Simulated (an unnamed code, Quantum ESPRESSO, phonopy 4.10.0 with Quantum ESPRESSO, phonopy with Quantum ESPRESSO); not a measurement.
## Li3SeCl (Pm-3m): converging finite-displacement phonons

Aim: how the phonons of Li3SeCl (Pm-3m) from displaced cells move with one setting.

Program: Quantum ESPRESSO 7.5. Level of theory: DFT LDA, scalar-relativistic, plane waves, PseudoDojo norm-conserving pseudopotentials (first level). Results are calculated unless marked as measured.

The structure was built from a prototype and need not be the compound's stable phase.

## Step 1: Set-up

It takes space group Pm-3m (No. 221, cubic). The conventional cell has a = 5.206 Å, b = 5.206 Å, c = 5.206 Å, α = 90.00°, β = 90.00°, γ = 90.00°. Nearest to Cl lie 12 Li at 3.68 Å. Nearest to Se lie 6 Li at 2.60 Å. Nearest to Li lie 2 Se at 2.60 Å. Farther neighbours and most contacts between anions are not listed.

## Step 2: A first look

A cheap run with smearing and empty bands tells whether the crystal has a gap, which sets the smearing width and the k meshes later on.

This step: DFT LDA, scalar-relativistic, plane waves, PAW; PAW set soft_1 (unnamed code).

File input.yaml:

```yaml
crystal:
  lattice:
    - [5.206, 0.0, 0.0]
    - [0.0, 5.206, 0.0]
    - [0.0, 0.0, 5.206]
  atoms:
    - { symbol: Cl, position: [0.0, 0.0, 0.0] }
    - { symbol: Se, position: [0.5, 0.5, 0.5] }
    - { symbol: Li, position: [0.5, 0.5, 0.0] }
    - { symbol: Li, position: [0.5, 0.0, 0.5] }
    - { symbol: Li, position: [0.0, 0.5, 0.5] }
kpoints:
  mp_grid: { grid: [4, 4, 4] }
hamiltonian:
  xc: lda
  pseudopotentials: { kind: paw, paw: { folder: soft_1 }, xc_functional: pbe }
scf:
  occupations: { method: gaussian, width: 0.1 }
output:
  forces: true
  stress: true
  eigenvalues: true
```

Launch:

```
$ dft run input.yaml --threads 4 --pin off --max-ram 9216MiB --backend cpu --events-out ev --progress --plain --runs-dir out
```

Numbers of over 12 decimals in the logs are rounded to 6 here.

What it wrote:

```text
Engine: dft, aarch64-unknown-linux-gnu
Pseudopotentials: kind: paw
Pseudopotential: Cl, paw, valence charge 7, recommended cutoff 420 eV (normal), soft_1/Cl.paw
Pseudopotential: Se, paw, valence charge 16, recommended cutoff 420 eV (normal), soft_1/Se.paw
Pseudopotential: Li, paw, valence charge 3, recommended cutoff 420 eV (normal), soft_1/Li.paw
Functional definition: SPW92
  exchange = slater_x
  correlation = pw_c
Crystal: 5 atoms, lattice volume = 141.095 Å³
Basis set: ecut = 420 eV, 2777 PW (Γ)
Bands: 21, of which v1, the nominal top of the filled ones, is band 16 counted from 1 (15 counted from 0)
Symmetry: 48 space group operations
Space group: Pm-3m (ITA 221), of the structure as read, at distance tolerance 5.2e-5 Å
k-points: 10 of 64
Non-local potential: Cl, projectors of the file, l = 0: 2, l = 1: 2, l = 2: 1
Non-local potential: Se, projectors of the file, l = 0: 2, l = 1: 2, l = 2: 3, l = 3: 1
[...]
Σ components = -7037.766947   (vs F -7037.766947, Δ=0.00e0)
--- Forces (eV/Å), atoms counted from 1 ---
  atom   1  Cl    -0.00000000    -0.00000000    -0.00000000
  atom   2  Se    -0.00000000     0.00000000     0.00000000
  atom   3  Li     0.00000000    -0.00000000    -0.00000000
  atom   4  Li    -0.00000000    -0.00000000     0.00000000
  atom   5  Li     0.00000000    -0.00000000     0.00000000
  max |Σ_I F_I| component: 1.11e-29 eV/Å
--- Stress (GPa, compression-positive) ---
       -4.679735      -0.000000       0.000000
       -0.000000      -4.679735      -0.000000
        0.000000      -0.000000      -4.679735
  P = ⅓ Tr σ = -4.6797 GPa (-46.797 kbar)
--- Band table (eV; the first three rows and the last of 10) ---
  k-point 0: bands = [... 12 lower, -1.7152, -0.8276, -0.8276, -0.8276, 2.1868, 4.9211, 4.9211, 7.4773]
  k-point 1: bands = [... 12 lower, -1.5785, -1.1466, -0.9439, -0.9439, 2.9397, 5.1261, 5.1272, 6.4894]
  k-point 2: bands = [... 12 lower, -1.2638, -1.2638, -1.2394, -1.2394, 4.2526, 4.5757, 5.5229, 5.9873]
  k-point 9: bands = [... 12 lower, -1.5428, -1.2463, -1.2463, -1.2463, 4.3559, 4.3559, 4.3559, 6.9673]
[key lines of the parts left out:]
SCF converged after 8 iterations
Free energy (F): -7037.766947 eV
Fermi energy:    0.769866 eV
```

Run time: 0.77 s. Hardware: 4 threads of Arm Neoverse V1, shared host; peak memory 0.37 GiB; 2.4 s of CPU time.

Numbers from this step:

```
pressure          : -4.680 GPa
gap on the k-mesh : 2.840 eV
volume per atom   : 28.22 Å³
```

A gap of 2.8 eV opens on this mesh, so the crystal is taken as an insulator; the start stands at -4.7 GPa.

## Step 3: The level's own cell, Quantum ESPRESSO LDA

A level has its own equilibrium cell, which is sought here. Plane waves with PseudoDojo NC potentials: the basis doesn't move with the atoms and converges with the cutoff.

This step: DFT LDA, scalar-relativistic, plane waves, PseudoDojo norm-conserving pseudopotentials (Quantum ESPRESSO 7.5).

File relax.py:

```python
import os
import numpy as np
from ase.io import read, write
from ase.calculators.espresso import Espresso, EspressoProfile
from ase.constraints import FixSymmetry
from ase.optimize import BFGS
from ase.filters import FrechetCellFilter

def calculator(label):
    return Espresso(profile=EspressoProfile(command='mpirun -n 4 pw.x -nk 4', pseudo_dir=os.path.abspath('pseudo')), directory=label,
                    pseudopotentials={'Cl': 'Cl.upf', 'Se': 'Se.upf', 'Li': 'Li.upf'}, kpts=(4, 4, 4),
                    input_data=dict(ecutwfc=90.0, ecutrho=360.0, occupations='smearing', smearing='gaussian', degauss=0.002, conv_thr=1e-10,
                                    mixing_beta=0.7, electron_maxstep=200, tprnfor=True, tstress=True))

atoms = read('POSCAR')
atoms.set_constraint(FixSymmetry(atoms, symprec=1e-3))
atoms.calc = calculator('relax')
opt = BFGS(FrechetCellFilter(atoms), trajectory='relax.traj')
if not opt.run(fmax=0.002, steps=80):
    raise RuntimeError('relaxation not converged')
print('cell', atoms.cell.cellpar().round(4), 'volume per atom', round(atoms.get_volume() / len(atoms), 4))
```

File POSCAR:

```
Cl Se Li
 1.0000000000000000
     5.2060000000000004    0.0000000000000000    0.0000000000000000
     0.0000000000000000    5.2060000000000004    0.0000000000000000
     0.0000000000000000    0.0000000000000000    5.2060000000000004
 Cl  Se  Li 
   1   1   3
Direct
  0.0000000000000000  0.0000000000000000  0.0000000000000000
  0.5000000000000000  0.5000000000000000  0.5000000000000000
  0.5000000000000000  0.5000000000000000  0.0000000000000000
  0.5000000000000000  0.0000000000000000  0.5000000000000000
  0.0000000000000000  0.5000000000000000  0.5000000000000000
```

Launch:

```
$ python relax.py
```

What it wrote:

```text
[clock times left out]
Step          Energy          fmax
BFGS:    0    -4330.207195        0.824545
BFGS:    1    -4330.236105        0.812384
BFGS:    2    -4330.654520        0.571816
BFGS:    3    -4330.906898        0.256411
BFGS:    4    -4330.955632        0.066818
BFGS:    5    -4330.958728        0.005675
BFGS:    6    -4330.958746        0.000094
cell [ 4.6699  4.6699  4.6699 90.     90.     90.    ] volume per atom 20.368
```

The steps of the relaxation:

| step | energy less that of the first step (eV) | volume (Å³) |
| --- | --- | --- |
| 1 | 0.0000 | 141.10 |
| 2 | -0.0289 | 140.10 |
| 3 | -0.4473 | 124.26 |
| 4 | -0.6997 | 110.21 |
| 5 | -0.7484 | 99.96 |
| 6 | -0.7515 | 102.00 |
| 7 | -0.7516 | 101.84 |

| conventional cell, symmetrised | before | after | change |
| --- | --- | --- | --- |
| a (Å) | 5.206 | 4.670 | -10.3 % |
| b (Å) | 5.206 | 4.670 | -10.3 % |
| c (Å) | 5.206 | 4.670 | -10.3 % |
| volume (Å³/atom) | 28.22 | 20.37 | -27.8 % |

The relaxed structure:

```cif
data_structure
_symmetry_space_group_name_H-M 'P 1'
_symmetry_Int_Tables_number 1
_cell_length_a 4.6699
_cell_length_b 4.6699
_cell_length_c 4.6699
_cell_angle_alpha 90.000
_cell_angle_beta 90.000
_cell_angle_gamma 90.000
_cell_volume 101.84
loop_
_atom_site_label
_atom_site_type_symbol
_atom_site_fract_x
_atom_site_fract_y
_atom_site_fract_z
_atom_site_occupancy
Cl1 Cl 0.00000 0.00000 0.00000 1
Se2 Se 0.50000 0.50000 0.50000 1
Li3 Li 0.50000 0.50000 0.00000 1
Li4 Li 0.50000 0.00000 0.50000 1
Li5 Li 0.00000 0.50000 0.50000 1
```

Worked out from the results:

| Quantity | Value |
| --- | --- |
| volume per atom | 20.37 Å³ |

The cutoff is raised for this step, since the stress converges more slowly than the forces and a low one would shrink the cell.

## Step 4: Displaced cells, k mesh 5×5×5

At the zone centre all cells move alike, so single atoms of the unit cell are moved, by 0.02 Å along the few directions that symmetry leaves unlike.

File forces.py:

```python
import os
import numpy as np
from ase.io import read, write
from ase.calculators.espresso import Espresso, EspressoProfile
from glob import glob

def calculator(label):
    return Espresso(profile=EspressoProfile(command='mpirun -n 4 pw.x -nk 4', pseudo_dir=os.path.abspath('pseudo')), directory=label,
                    pseudopotentials={'Cl': 'Cl.upf', 'Se': 'Se.upf', 'Li': 'Li.upf'}, kpts=(5, 5, 5),
                    input_data=dict(ecutwfc=78.0, ecutrho=312.0, occupations='smearing', smearing='gaussian', degauss=0.002, conv_thr=1e-10,
                                    mixing_beta=0.7, electron_maxstep=200, tprnfor=True, tstress=False))

forces = []
for name in sorted(glob('POSCAR-*')):
    atoms = read(name, format='vasp')
    atoms.calc = calculator(name.replace('POSCAR', 'disp'))
    forces.append(atoms.get_forces())
    print(name, 'energy', round(atoms.get_potential_energy(), 6), 'eV  largest force', round(float(abs(forces[-1]).max()), 5), 'eV/A', flush=True)
np.save('forces.npy', np.array(forces))
```

File POSCAR:

```
Cl Se Li
 1.0000000000000000
     4.6698809999999993    0.0000000000000000    0.0000000000000000
     0.0000000000000000    4.6698809999999993    0.0000000000000000
     0.0000000000000000    0.0000000000000000    4.6698809999999993
 Cl  Se  Li 
   1   1   3
Direct
  0.0000000000000000  0.0000000000000000  0.0000000000000000
  0.5000000000000000  0.5000000000000000  0.5000000000000000
  0.5000000000000000  0.5000000000000000  0.0000000000000000
  0.5000000000000000  0.0000000000000000  0.5000000000000000
  0.0000000000000000  0.5000000000000000  0.5000000000000000
```

File displace.py:

```python
import phonopy
from phonopy.interface.calculator import read_crystal_structure, write_supercells_with_displacements

cell, info = read_crystal_structure('POSCAR', interface_mode='vasp')
ph = phonopy.Phonopy(cell, supercell_matrix=[1, 1, 1], primitive_matrix='P')
ph.generate_displacements(distance=0.02)
write_supercells_with_displacements('vasp', ph.supercell, ph.supercells_with_displacements)
ph.save('phonopy_disp.yaml')
print(len(ph.supercells_with_displacements), 'displaced supercells of', len(ph.supercell), 'atoms')
```

Launch:

```
$ python displace.py
$ python forces.py
```

What it wrote:

```text
POSCAR-001 energy -4330.955114 eV  largest force 0.01963 eV/A
POSCAR-002 energy -4330.953519 eV  largest force 0.15555 eV/A
POSCAR-003 energy -4330.954345 eV  largest force 0.1113 eV/A
```

The largest force components lie between 0.020 and 0.16 eV/Å.

## Step 5: Force constants by phonopy, k mesh 5×5×5

Forces over shifts give the constants, symmetry fills in the rest, and the drift of the forces is removed so that the acoustic modes vanish at Γ.

File phonons.py:

```python
import numpy as np
import phonopy

ph = phonopy.load('phonopy_disp.yaml', produce_fc=False, is_nac=False)
f = np.load('forces.npy')
ph.forces = f - f.mean(axis=1, keepdims=True)
ph.produce_force_constants()
ph.symmetrize_force_constants()
ph.run_qpoints([[0, 0, 0]])
print('THz', np.round(ph.qpoints.frequencies[0], 3))
ph.set_irreps([0, 0, 0], degeneracy_tolerance=0.05)
ph.show_irreps()
```

Launch:

```
$ python phonons.py
```

What it wrote:

```text
THz [-5.249 -5.249 -5.249 -4.84  -4.84  -4.84  -0.     0.     0.     3.367
  3.367  3.367 17.259 17.259 17.259]

-------------------------------
  Irreducible representations
-------------------------------
q-point: [0. 0. 0.]
Point group: m-3m
Point group at q-point: m-3m

Original rotation matrices:

     1         2         3         4         5         6
 --------  --------  --------  --------  --------  --------
  1  0  0  -1  0  0   0 -1  0   0  1  0  -1  0  0   1  0  0
  0  1  0   0 -1  0   1  0  0  -1  0  0   0 -1  0   0  1  0
  0  0  1   0  0 -1   0  0  1   0  0 -1   0  0  1   0  0 -1

     7         8         9        10        11        12
 --------  --------  --------  --------  --------  --------
  0  1  0   0 -1  0   1  0  0  -1  0  0   0 -1  0   0  1  0
 -1  0  0   1  0  0   0 -1  0   0  1  0  -1  0  0   1  0  0
  0  0  1   0  0 -1   0  0 -1   0  0  1   0  0 -1   0  0  1

    13        14        15        16        17        18
 --------  --------  --------  --------  --------  --------
 -1  0  0   1  0  0   0  1  0   0 -1  0   0  0  1   0  0 -1
  0  1  0   0 -1  0   1  0  0  -1  0  0   1  0  0  -1  0  0
  0  0 -1   0  0  1   0  0 -1   0  0  1   0  1  0   0 -1  0

    19        20        21        22        23        24
 --------  --------  --------  --------  --------  --------
  0  0  1   0  0 -1   0  0  1   0  0 -1   0  0  1   0  0 -1
  0 -1  0   0  1  0  -1  0  0   1  0  0   0  1  0   0 -1  0
  1  0  0  -1  0  0   0 -1  0   0  1  0  -1  0  0   1  0  0

    25        26        27        28        29        30
 --------  --------  --------  --------  --------  --------
  0  0 -1   0  0  1   0  0 -1   0  0  1   0  0 -1   0  0  1
  1  0  0  -1  0  0   0 -1  0   0  1  0  -1  0  0   1  0  0
  0 -1  0   0  1  0  -1  0  0   1  0  0   0  1  0   0 -1  0

    31        32        33        34        35        36
 --------  --------  --------  --------  --------  --------
  0  0 -1   0  0  1   0  1  0   0 -1  0   1  0  0  -1  0  0
[...]
37        38        39        40        41        42
 --------  --------  --------  --------  --------  --------
[...]
43        44        45        46        47        48
 --------  --------  --------  --------  --------  --------
[...]
Transformation matrix:

 1.000  0.000  0.000
 0.000  1.000  0.000
 0.000  0.000  1.000

Rotation matrices after transformation matrix:

     E         i        C4        S4       C4^2       sgh
 --------  --------  --------  --------  --------  --------
[...]
C4        S4       C4^2       sgh       C2        sgd
 --------  --------  --------  --------  --------  --------
[...]
C4^2       sgh       C2        sgd       C3        S6
 --------  --------  --------  --------  --------  --------
[...]
C2        sgd       C3        S6        C4        S4
 --------  --------  --------  --------  --------  --------
[...]
C3        S6        C2        sgd       C3        S6
 --------  --------  --------  --------  --------  --------
[...]
C4        S4        C3        S6        C4        S4
 --------  --------  --------  --------  --------  --------
[...]
0  1  0   0 -1  0   0  0  1   0  0 -1   0  0  1   0  0 -1
  1  0  0  -1  0  0   1  0  0  -1  0  0   0 -1  0   0  1  0

    C3        S6        C2        sgd       C3        S6
 --------  --------  --------  --------  --------  --------
  0 -1  0   0  1  0  -1  0  0   1  0  0   0 -1  0   0  1  0
  0  0  1   0  0 -1   0  0  1   0  0 -1   0  0 -1   0  0  1
 -1  0  0   1  0  0   0  1  0   0 -1  0   1  0  0  -1  0  0

    C2        sgd       C3        S6        C4        S4
 --------  --------  --------  --------  --------  --------
 -1  0  0   1  0  0   0  1  0   0 -1  0   1  0  0  -1  0  0
  0  0 -1   0  0  1   0  0 -1   0  0  1   0  0 -1   0  0  1
  0 -1  0   0  1  0  -1  0  0   1  0  0   0  1  0   0 -1  0

Character table:

  1 (  -5.249): T1u
    ( 3,   0.0) ( 3, 180.0) ( 1,   0.0) ( 1, 180.0) ( 1, 180.0) ( 1,   0.0)
    ( 1,   0.0) ( 1, 180.0) ( 1, 180.0) ( 1,   0.0) ( 1, 180.0) ( 1,   0.0)
    ( 1, 180.0) ( 1,   0.0) ( 1, 180.0) ( 1,   0.0) ( 0,   0.0) ( 0,   0.0)
    ( 1, 180.0) ( 1,   0.0) ( 0,   0.0) ( 0,   0.0) ( 1,   0.0) ( 1, 180.0)
    ( 0,   0.0) ( 0,   0.0) ( 1, 180.0) ( 1,   0.0) ( 0,   0.0) ( 0,   0.0)
    ( 1,   0.0) ( 1, 180.0) ( 0,   0.0) ( 0,   0.0) ( 1,   0.0) ( 1, 180.0)
    ( 0,   0.0) ( 0,   0.0) ( 1, 180.0) ( 1,   0.0) ( 0,   0.0) ( 0,   0.0)
    ( 1, 180.0) ( 1,   0.0) ( 0,   0.0) ( 0,   0.0) ( 1,   0.0) ( 1, 180.0)

  4 (  -4.840): T2u
    ( 3,   0.0) ( 3, 180.0) ( 1, 180.0) ( 1,   0.0) ( 1, 180.0) ( 1,   0.0)
    ( 1, 180.0) ( 1,   0.0) ( 1, 180.0) ( 1,   0.0) ( 1,   0.0) ( 1, 180.0)
    ( 1, 180.0) ( 1,   0.0) ( 1,   0.0) ( 1, 180.0) ( 0,   0.0) ( 0,   0.0)
    ( 1,   0.0) ( 1, 180.0) ( 0,   0.0) ( 0,   0.0) ( 1, 180.0) ( 1,   0.0)
    ( 0,   0.0) ( 0,   0.0) ( 1,   0.0) ( 1, 180.0) ( 0,   0.0) ( 0,   0.0)
    ( 1, 180.0) ( 1,   0.0) ( 0,   0.0) ( 0,   0.0) ( 1, 180.0) ( 1,   0.0)
    ( 0,   0.0) ( 0,   0.0) ( 1,   0.0) ( 1, 180.0) ( 0,   0.0) ( 0,   0.0)
    ( 1,   0.0) ( 1, 180.0) ( 0,   0.0) ( 0,   0.0) ( 1, 180.0) ( 1,   0.0)

  7 (   0.000): T1u
[...]
10 (   3.367): T1u
[...]
13 (  17.259): T1u
    ( 3,   0.0) ( 3, 180.0) ( 1,   0.0) ( 1, 180.0) ( 1, 180.0) ( 1,   0.0)
    ( 1,   0.0) ( 1, 180.0) ( 1, 180.0) ( 1,   0.0) ( 1, 180.0) ( 1,   0.0)
    ( 1, 180.0) ( 1,   0.0) ( 1, 180.0) ( 1,   0.0) ( 0,   0.0) ( 0,   0.0)
    ( 1, 180.0) ( 1,   0.0) ( 0,   0.0) ( 0,   0.0) ( 1,   0.0) ( 1, 180.0)
    ( 0,   0.0) ( 0,   0.0) ( 1, 180.0) ( 1,   0.0) ( 0,   0.0) ( 0,   0.0)
    ( 1,   0.0) ( 1, 180.0) ( 0,   0.0) ( 0,   0.0) ( 1,   0.0) ( 1, 180.0)
    ( 0,   0.0) ( 0,   0.0) ( 1, 180.0) ( 1,   0.0) ( 0,   0.0) ( 0,   0.0)
    ( 1, 180.0) ( 1,   0.0) ( 0,   0.0) ( 0,   0.0) ( 1,   0.0) ( 1, 180.0)
```

Worked out from the results:

```
highest optical zone-centre mode (no LO-TO term) : 575.7 cm⁻¹
lowest optical zone-centre mode                  : -175.1 cm⁻¹
```

No LO-TO term; unit eigenvectors of the mass-weighted matrix. Modes at Γ, with each element's share of the kinetic energy (negative means imaginary):

| mode | frequency (cm⁻¹) | symmetry | Cl % | Se % | Li % |
| --- | --- | --- | --- | --- | --- |
| 1 | -175.1 | T1u | 25 | 0 | 75 |
| 2 | -175.1 | T1u | 25 | 0 | 75 |
| 3 | -175.1 | T1u | 25 | 0 | 75 |
| 4 | -161.4 | T2u | 0 | 0 | 100 |
| 5 | -161.4 | T2u | 0 | 0 | 100 |
| 6 | -161.4 | T2u | 0 | 0 | 100 |
| 7 | 0.0 | T1u | 26 | 58 | 15 |
| 8 | 0.0 | T1u | 26 | 58 | 15 |
| 9 | 0.0 | T1u | 26 | 58 | 15 |
| 10 | 112.3 | T1u | 49 | 35 | 17 |
| 11 | 112.3 | T1u | 49 | 35 | 17 |
| 12 | 112.3 | T1u | 49 | 35 | 17 |
| 13 | 575.7 | T1u | 0 | 7 | 93 |
| 14 | 575.7 | T1u | 0 | 7 | 93 |
| 15 | 575.7 | T1u | 0 | 7 | 93 |

Displacements in mode 1 (-175.1 cm⁻¹), the largest set to 1:
```
Cl1  0.00  0.11 -0.36
Se2  0.00  0.01 -0.02
Li3  0.00 -0.30  0.05
Li4  0.00 -0.02  1.00
Li5  0.00 -0.30  1.00
```

Displacements in mode 5 (-161.4 cm⁻¹), the largest set to 1:
```
Cl1  0.00  0.00  0.00
Se2  0.00  0.00  0.00
Li3  0.02 -1.00  0.00
Li4 -0.02  0.00  0.26
Li5  0.00  1.00 -0.26
```

The lowest optical mode at Γ is imaginary, 175i cm⁻¹.

## Step 6: Forces on displaced atoms, k mesh 1×1×1

Forces are sums over the zone, so the k mesh is scanned at a fixed cell.

Edit forces.py of step 4 so:

```diff
@@ -7,4 +7,4 @@
 def calculator(label):
-    return Espresso(profile=EspressoProfile(command='mpirun -n 4 pw.x -nk 4', pseudo_dir=os.path.abspath('pseudo')), directory=label,
-                    pseudopotentials={'Cl': 'Cl.upf', 'Se': 'Se.upf', 'Li': 'Li.upf'}, kpts=(5, 5, 5),
+    return Espresso(profile=EspressoProfile(command='mpirun -n 4 pw.x', pseudo_dir=os.path.abspath('pseudo')), directory=label,
+                    pseudopotentials={'Cl': 'Cl.upf', 'Se': 'Se.upf', 'Li': 'Li.upf'}, kpts=(1, 1, 1),
                     input_data=dict(ecutwfc=78.0, ecutrho=312.0, occupations='smearing', smearing='gaussian', degauss=0.002, conv_thr=1e-10,
```

POSCAR is that of step 4.

displace.py is that of step 4.

Launch:

```
$ python displace.py
$ python forces.py
```

What it wrote:

```text
POSCAR-001 energy -4329.994306 eV  largest force 0.02847 eV/A
POSCAR-002 energy -4329.991869 eV  largest force 0.21529 eV/A
POSCAR-003 energy -4329.993086 eV  largest force 0.11114 eV/A
```

The largest force components lie between 0.028 and 0.22 eV/Å.

(Part 1 of 2 ends here.)

[Host names and launcher messages were left out of these logs when they were recorded.]

[Logs are printed without paths, hosts, clocks, repeated set-up lines and the standing remarks that a program may print on its own settings, such as how far it seeks lower states.]

[Hosts, paths, dates, database ids (printed as entryN), source tags and the programs' standing remarks are cut or masked in the printed files.]
